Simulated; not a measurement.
# Scatterers in a linear Se chain, part 2 of 4

Which defect blocks the current most, and in which spin?

DFT PBE, plane waves, PAW; relaxation of a chain's period (the session's first sound run).

So far. Step 2 (Relaxing the period): The cell's length comes to 2.372 Å with no moment.

## (3) The wire at its relaxed period

This step: DFT PBE, plane waves, PAW; channels and complex bands of a perfect chain.

At the relaxed period the Bloch states of the perfect chain are found at each energy: those that move forward count the open channels, and those that decay describe how a disturbance dies away inside the wire itself. An energy step of 0.035 eV is under the 0.039 eV that the program asks for its thermal average at 300 K.

input.yaml reads:

```yaml
crystal:
  lattice:
    - [7.5, 0.0, 0.0]
    - [0.0, 7.5, 0.0]
    - [0.0, 0.0, 2.3719027339]
  atoms:
    - { symbol: Se, position: [0.5, 0.5, 0.0] }
kpoints:
  mp_grid: { grid: [1, 1, 34] }
scf:
  occupations: { method: fermi_dirac, width: 0.05 }
hamiltonian:
  xc: pbe
output:
  transmission:
    e_range: [-2, 2]
    de: 0.035
    kmesh: [1, 1]
    reduced_basis: true
    leads: [[0, 0]]
```

Command:

```console
> dft run input.yaml --threads 4 --pin off --max-ram 8192MiB --backend cpu --events-out ev --progress --plain --runs-dir out
```

Numbers of over 12 decimals in the logs are rounded to 6 here.

What it wrote:

```text
[...]
Crystal: 1 atoms, lattice volume = 133.420 Å³
Basis set: ecut = 420 eV, 2599 PW (Γ)
Bands: 12, of which v1, the nominal top of the filled ones, is band 8 counted from 1 (7 counted from 0)
Symmetry: 16 space group operations
[...]
k-points: 18 of 34
[...]
SCF iter   1: F=—  HF=-5468.510467 eV  |F-HF|=—  |Δ(HF+E_count)|=         —  Δρ=3.53e-3  dr2=2.53e-2  ethr=1.77e-3  ⟨swp⟩=5.6  Hψ=1288  notcnv=0
[...]
SCF iter   6: F=-5468.501920 eV  HF=-5468.501920 eV  |F-HF|=1.62e-9  |Δ(HF+E_count)|=   3.70e-7  Δρ=1.34e-6  dr2=2.49e-9  ethr=6.25e-10  ⟨swp⟩=4.4  Hψ=840  notcnv=0
SCF 1 converged in 6 iterations: F = -5468.501920 eV  dr2 = 2.49e-9
[...]
transmission: 3 of 18 steps passed
transmission: 6 of 18 steps passed
[...]
transmission: 18 of 18 steps passed
SCF converged after 6 iterations
Free energy (F): -5468.501920 eV
[...]
Internal energy: -5468.494455 eV  (E = F + TS)
E sigma→0 (E₀):  -5468.498188 eV
Entropy (-TS):   -0.007465 eV (-7.465 meV/atom)
Fermi energy:    -2.966112 eV
[...]
--- Band table (eV; the first three rows and the last of 18) ---
  k-point 0: bands = [... 4 lower, -50.7340, -17.6807, -6.0427, -6.0427, 0.9240, 2.7286, 3.8870, 4.1687]
  k-point 1: bands = [... 4 lower, -50.7340, -17.6587, -6.0215, -6.0215, 0.9463, 2.7515, 3.9097, 4.1912]
  k-point 2: bands = [... 4 lower, -50.7338, -17.5928, -5.9581, -5.9581, 1.0129, 2.8204, 3.9779, 4.2585]
  k-point 17: bands = [... 4 lower, -50.7295, -12.5124, -9.3838, -2.0072, -2.0072, 4.5480, 4.5480, 7.5579]
--- Transmission ---
  basis      : 497 plane waves across, 3 finite elements along
  points     : 1, standing for a mesh of 1 x 1
  filling    : by the input's occupations and mesh, since the crystals that have channels conduct as metals do. If one of these is a semiconductor, that mesh has misplaced its level
  energies   : 115 from -2.000000 to 1.990000 eV about the Fermi level, 0.035000 eV apart; the leads are filled to 0.000000 eV, and channels, transmission and decay are at -0.005000 eV
  crystal 0  : Se1, at the sites [0, 0], period 2.3719 Å: whole cells are its period
    offset         : up to 0.0000 Å between an atom of the period and one for which it stands
    filled         : 15.6 meV under the level at which it is neutral
    channels       : 3.000000e0 a spin
    conductance    : 4.1323e14 S/m² at 300 K; may be off by some 0.0 % by where its bands' edges are placed, 0.0 % from the distance to neutral
```

Wall time 6.8 s (4 threads of Arm Neoverse V1, shared host); peak memory 0.38 GiB; 22 s of CPU time.

Numbers from this step:

```
energy at zero smearing                                  : -5468.4982 eV
channels at the energy nearest the Fermi level, one spin : 3
conductance of the lead as this run defines it           : 3.000 G₀
band gap                                                 : 0 eV
```

Table of open channels of the lead, one spin by energy, zero at the Fermi level:

```csv
energy (eV),"open channels of the lead, one spin"
-2.00,3
-1.90,3
-1.79,3
-1.69,3
-1.58,3
-1.48,3
-1.37,3
-1.23,3
-1.12,3
-1.02,3
-0.92,3
-0.81,3
-0.70,3
-0.60,3
-0.49,3
-0.39,3
-0.28,3
-0.18,3
-0.07,3
-0.01,3
0.07,3
0.17,3
0.28,3
0.38,3
0.48,3
0.59,3
0.69,3
0.80,3
0.91,3
1.01,1
1.11,1
1.22,1
1.36,1
1.47,1
1.57,1
1.68,1
1.78,1
1.89,1
1.99,1
```

The slowest values at each energy, most degenerate partners merged, listed up to 1.5 1/Å. Table of Im kz of the slowest decaying states by energy, zero at the Fermi level:

```
energy (eV)  decay 1 (Å⁻¹)  decay 2 (Å⁻¹)  decay 3 (Å⁻¹)  decay 4 (Å⁻¹)
     -2.000           1.25           1.43              -              -
     -1.790           1.23           1.41              -              -
     -1.615           1.21           1.39              -              -
     -1.405           1.19           1.37           1.48           1.50
     -1.195           1.16           1.35           1.46           1.48
     -0.985           1.14           1.33           1.44           1.46
     -0.810           1.12           1.31           1.43           1.45
     -0.600           1.09           1.29           1.41           1.43
     -0.390           1.07           1.27           1.39           1.41
     -0.215           1.04           1.25           1.37           1.39
     -0.005           1.02           1.23           1.35           1.37
      0.205          0.989           1.20           1.33           1.35
      0.415          0.961           1.18           1.31           1.33
      0.590          0.936           1.16           1.29           1.31
      0.800          0.906           1.14           1.27           1.29
      1.010         0.0654          0.875           1.11           1.25
      1.185          0.135          0.848           1.09           1.23
      1.395          0.182          0.815           1.07           1.21
      1.605          0.215          0.780           1.04           1.18
      1.815          0.241          0.743           1.01           1.16
```

By hand: the program gives 4.1323 × 10^14 S/m² over the cell's cross-section of 56.25 Å² = 5.625 × 10^-19 m², so one cell conducts 2.324 × 10^-4 S. Divided by G0 = 2e²/h = 7.748 × 10^-5 S this is 3.00 G0, a resistance of 4.30 kΩ.

At the computed energy nearest the Fermi level there are 3 channels a spin, and the thermal average gives 3.00 G₀.

## (4) Relaxing the junction, 15 atoms

This step: DFT PBE, plane waves, PAW; relaxation of a junction in a chain, ends held.

System of this step: linear Se chain, F placed at the side, bridge site. The cell holds 15 atoms: 14 Se and 1 F. Cell: a = 7.500 Å, b = 7.500 Å, c = 33.207 Å, α = 90.0°, β = 90.0°, γ = 90.0°. Regions: held atoms, 7 atoms (7 Se); free atoms, 8 atoms (7 Se and 1 F). Vacuum lies along a and b. The structure's axis is c.

8 atoms at the defect are free to relax, while 7 stay where the perfect chain has them, so that the ends still repeat as a lead.

input.yaml reads:

```yaml
crystal:
  lattice:
    - [7.5, 0.0, 0.0]
    - [0.0, 7.5, 0.0]
    - [0.0, 0.0, 33.2066382742]
  atoms:
    - { symbol: Se, position: [0.5, 0.5, 0.0] }
    - { symbol: Se, position: [0.5, 0.5, 0.071428571] }
    - { symbol: Se, position: [0.5, 0.5, 0.142857143] }
    - { symbol: Se, position: [0.5, 0.5, 0.214285714] }
    - { symbol: Se, position: [0.5, 0.5, 0.285714286] }
    - { symbol: Se, position: [0.5, 0.5, 0.357142857] }
    - { symbol: Se, position: [0.5, 0.5, 0.428571429] }
    - { symbol: Se, position: [0.5, 0.5, 0.5] }
    - { symbol: Se, position: [0.5, 0.5, 0.571428571] }
    - { symbol: Se, position: [0.5, 0.5, 0.642857143] }
    - { symbol: Se, position: [0.5, 0.5, 0.714285714] }
    - { symbol: Se, position: [0.5, 0.5, 0.785714286] }
    - { symbol: Se, position: [0.5, 0.5, 0.857142857] }
    - { symbol: Se, position: [0.5, 0.5, 0.928571429] }
    - { symbol: F, position: [0.5, 0.673962428, 0.533607738] }
kpoints:
  mp_grid: { grid: [1, 1, 2] }
scf:
  occupations: { method: fermi_dirac, width: 0.05 }
hamiltonian:
  xc: pbe
relax:
  constraints: [{ sites: [0, 1, 2, 3, 11, 12, 13] }]
  f_tol: 0.03
  max_steps: 40
```

What it wrote:

```text
Engine: dft, aarch64-unknown-linux-gnu
Pseudopotentials: kind: paw
Pseudopotential: Se, paw, valence charge 16, recommended cutoff 420 eV (normal), Se.paw
Pseudopotential: F, paw, valence charge 7, recommended cutoff 420 eV (normal), F.paw
Functional definition: PBE
  parameter kappa = 0.804
  parameter beta = 0.066725
  exchange = pbe_x(kappa = kappa, mu = beta*pi^2/3)
  correlation = pbe_c(beta = beta)
Crystal: 15 atoms, lattice volume = 1867.873 Å³
Basis set: ecut = 420 eV, 36583 PW (Γ), exchange–correlation on 108×108×450 points (8 copies of the dense FFT grid, shifted against one another)
Bands: 139, of which v1, the nominal top of the filled ones, is band 116 counted from 1 (115 counted from 0)
Symmetry: 2 space group operations
Space group: Pm (ITA 6), of the structure as read, at distance tolerance 1.2e-4 Å
k-points: 2
Non-local potential: Se, projectors of the file, l = 0: 2, l = 1: 2, l = 2: 3, l = 3: 1
Non-local potential: F, projectors of the file, l = 0: 2, l = 1: 2, l = 2: 1
PAW form: soft (Blöchl's): semilocal exchange-correlation on the pseudo side does not see the compensation charge
PAW one-centre angular grid: Se, 590 points (default); XC on 64 Gauss nodes
PAW one-centre angular grid: F, 110 points (default); XC on 64 Gauss nodes
Initial density: superposition of atomic densities (neutral atoms: chi_scale 0, normalization atom), corrected by the library's trained network
Initial wavefunctions: pseudopotential atomic-orbital guess
Functional: x = pbe(κ = 0.804, μ = 0.219515), c = pbe(β = 0.066725)
SCF iter   1: F=—  HF=-77363.641309 eV  |F-HF|=—  |Δ(HF+E_count)|=         —  Δρ=3.97e-3  dr2=1.50e0  ethr=1.77e-3  ⟨swp⟩=6.0  Hψ=917  notcnv=0  defer=10
preconditioner: auto → LDOS  [metal: Δε(μ)=0.050 eV  Ē_g=9.455 eV  σ=0.050 eV  W_gap=0.23  n_scr=248 (ndim 8)  ℏωp=8.1 eV  f_vac=0.717  D(μ)=14.49/eV (n_scr^D=52)  β→1.0]
SCF iter   2: F=—  HF=-77363.537073 eV  |F-HF|=—  |Δ(HF+E_count)|=   1.04e-1  Δρ=1.88e-3  dr2=1.55e-1  ethr=6.50e-4  ⟨swp⟩=3.0  Hψ=414  notcnv=0  defer=14
SCF iter   3: F=—  HF=-77363.529309 eV  |F-HF|=—  |Δ(HF+E_count)|=   7.76e-3  Δρ=8.64e-4  dr2=3.60e-2  ethr=6.69e-5  ⟨swp⟩=2.0  Hψ=386  notcnv=0  defer=14
SCF iter   4: F=—  HF=-77363.522232 eV  |F-HF|=—  |Δ(HF+E_count)|=   7.08e-3  Δρ=2.55e-4  dr2=3.48e-3  ethr=1.56e-5  ⟨swp⟩=2.0  Hψ=368  notcnv=0  defer=14
SCF iter   5: F=—  HF=-77363.521515 eV  |F-HF|=—  |Δ(HF+E_count)|=   7.17e-4  Δρ=7.42e-5  dr2=2.33e-4  ethr=1.51e-6  ⟨swp⟩=2.0  Hψ=367  notcnv=0  defer=14
SCF iter   6: F=—  HF=-77363.521616 eV  |F-HF|=—  |Δ(HF+E_count)|=   1.01e-4  Δρ=2.80e-5  dr2=3.41e-5  ethr=1.01e-7  ⟨swp⟩=2.0  Hψ=357  notcnv=0  defer=14
SCF iter   7: F=-77363.521611 eV  HF=-77363.521611 eV  |F-HF|=2.41e-7  |Δ(HF+E_count)|=   4.81e-6  Δρ=6.98e-6  dr2=1.85e-6  ethr=9.74e-9  ⟨swp⟩=4.0  Hψ=983  notcnv=0
[...]
relax step  15: F+E_penalty+E_count = -77368.28292872 eV  Δ(F+E_penalty+E_count) = -6.099e-2 eV  max|allowed force component| = 2.143e-1 eV/Å  Δτ_max = 0.1953 Å  (7 SCF iters, dr2 threshold 3.27e-5 eV, accepted)
relax step  20: F+E_penalty+E_count = -77368.46497910 eV  Δ(F+E_penalty+E_count) = -2.282e-2 eV  max|allowed force component| = 1.948e-1 eV/Å  Δτ_max = 0.2000 Å  (7 SCF iters, dr2 threshold 3.32e-6 eV, accepted)
relax step  25: F+E_penalty+E_count = -77368.55289334 eV  Δ(F+E_penalty+E_count) = -9.140e-3 eV  max|allowed force component| = 1.174e-1 eV/Å  Δτ_max = 0.1947 Å  (8 SCF iters, dr2 threshold 4.94e-6 eV, accepted)
relax step  30: F+E_penalty+E_count = -77368.60006819 eV  Δ(F+E_penalty+E_count) = -8.493e-3 eV  max|allowed force component| = 1.373e-1 eV/Å  Δτ_max = 0.1933 Å  (8 SCF iters, dr2 threshold 5.34e-6 eV, accepted)
relax step  35: F+E_penalty+E_count = -77368.64338999 eV  Δ(F+E_penalty+E_count) = -7.130e-3 eV  max|allowed force component| = 9.461e-2 eV/Å  Δτ_max = 0.1950 Å  (10 SCF iters, accepted)
relax step  40: F+E_penalty+E_count = -77368.67554305 eV  Δ(F+E_penalty+E_count) = -4.975e-3 eV  max|allowed force component| = 6.373e-2 eV/Å  Δτ_max = 0.1917 Å  (10 SCF iters, accepted)
Step failed. What follows is not a result of the run: it is the report of the last solve that finished, which converged after 10 SCF iterations.
Free energy (F): -77368.675543 eV
Harris-Foulkes:  -77368.675543 eV  (|F-HF|=1.03e-8)
Internal energy: -77368.583209 eV  (E = F + TS)
E sigma→0 (E₀):  -77368.629376 eV
Entropy (-TS):   -0.092334 eV (-6.156 meV/atom)
Fermi energy:    -2.872725 eV
--- Per-component energies (eV) ---
  E_band       = -7945.999248
  E_kinetic    = 1836.339868
  E_local      = -72812.020791  (includes V_loc(G=0)·N_el)
  E_nonlocal   = -8247.783795
  E_hartree    = 34874.352898
  E_xc         = -1519.291771
  E_vxc        = -1449.311769  (∫ρ·V_xc dr)
  E_paw        = -26969.058340  (= ΣΔE_a)
  E_vpaw       = 2978.082824  (= ΣTr[D̂ρ^β])
  E_aug_tail   = -0.006414  (compensation charges beyond the density's cutoff)
  E_ewald      = -4531.114863
  E_smearing   = -0.092334  (= −TS)
  E_closure    = -0.000000  (closes the sum)
  Σ components = -77368.675543   (vs F -77368.675543, Δ=0.00e0)
--- Forces (eV/Å), atoms counted from 1 ---
  atom   1  Se     0.00000000     0.36997391     0.27908441
  atom   2  Se     0.00000000    -0.10929201    -0.72891610
  atom   3  Se     0.00000000    -0.11053207     0.26937193
  atom   4  Se     0.00000000     0.01243504     0.36812971
  atom   5  Se     0.00000000     0.00032273     0.01132720
  atom   6  Se     0.00000000    -0.00040452    -0.01957190
  atom   7  Se     0.00000000    -0.00450483     0.01750322
  atom   8  Se     0.00000000     0.01767318     0.01195549
[...]
atom  12  Se     0.00000000     0.03467957    -0.81231351
  atom  13  Se     0.00000000    -0.04254339     0.36287112
  atom  14  Se     0.00000000    -0.15363457     0.22834181
  atom  15  F      0.00000000    -0.00125996    -0.01921827
  max |Σ_I F_I| component: 2.34e-5 eV/Å
End of that report.
Error: geometry relaxation did not converge after 40 steps: max|allowed force component| = 6.37e-2 eV/Å (threshold 3.0e-2). Raise `relax.max_steps` over both its present limit and 40, loosen `relax.f_tol`, or start from a geometry closer to equilibrium. Where this run's directory can be resumed (`checkpoint.write`), a resume goes on for up to `relax.max_steps` more
```

Run time: 5.7 min. Hardware: 4 threads; peak memory 2.6 GiB.

The run stopped without converging, so none of its numbers is a property of the system.

The program's message: “Error: geometry relaxation did not converge after 40 steps: max|allowed force component| = 6.37e-2 eV/Å (threshold 3.0e-2). Raise `relax.max_steps` over both its present limit and 40, loosen `relax.f_ …”

(Part 2 of 4 ends here.)

[Logs are printed without paths, hosts, clocks, repeated set-up lines and the standing remarks that a program may print on its own settings, such as how far it seeks lower states.]

[Hosts, paths, dates, database ids (printed as entryN), source tags and the programs' standing remarks are cut or masked in the printed files.]
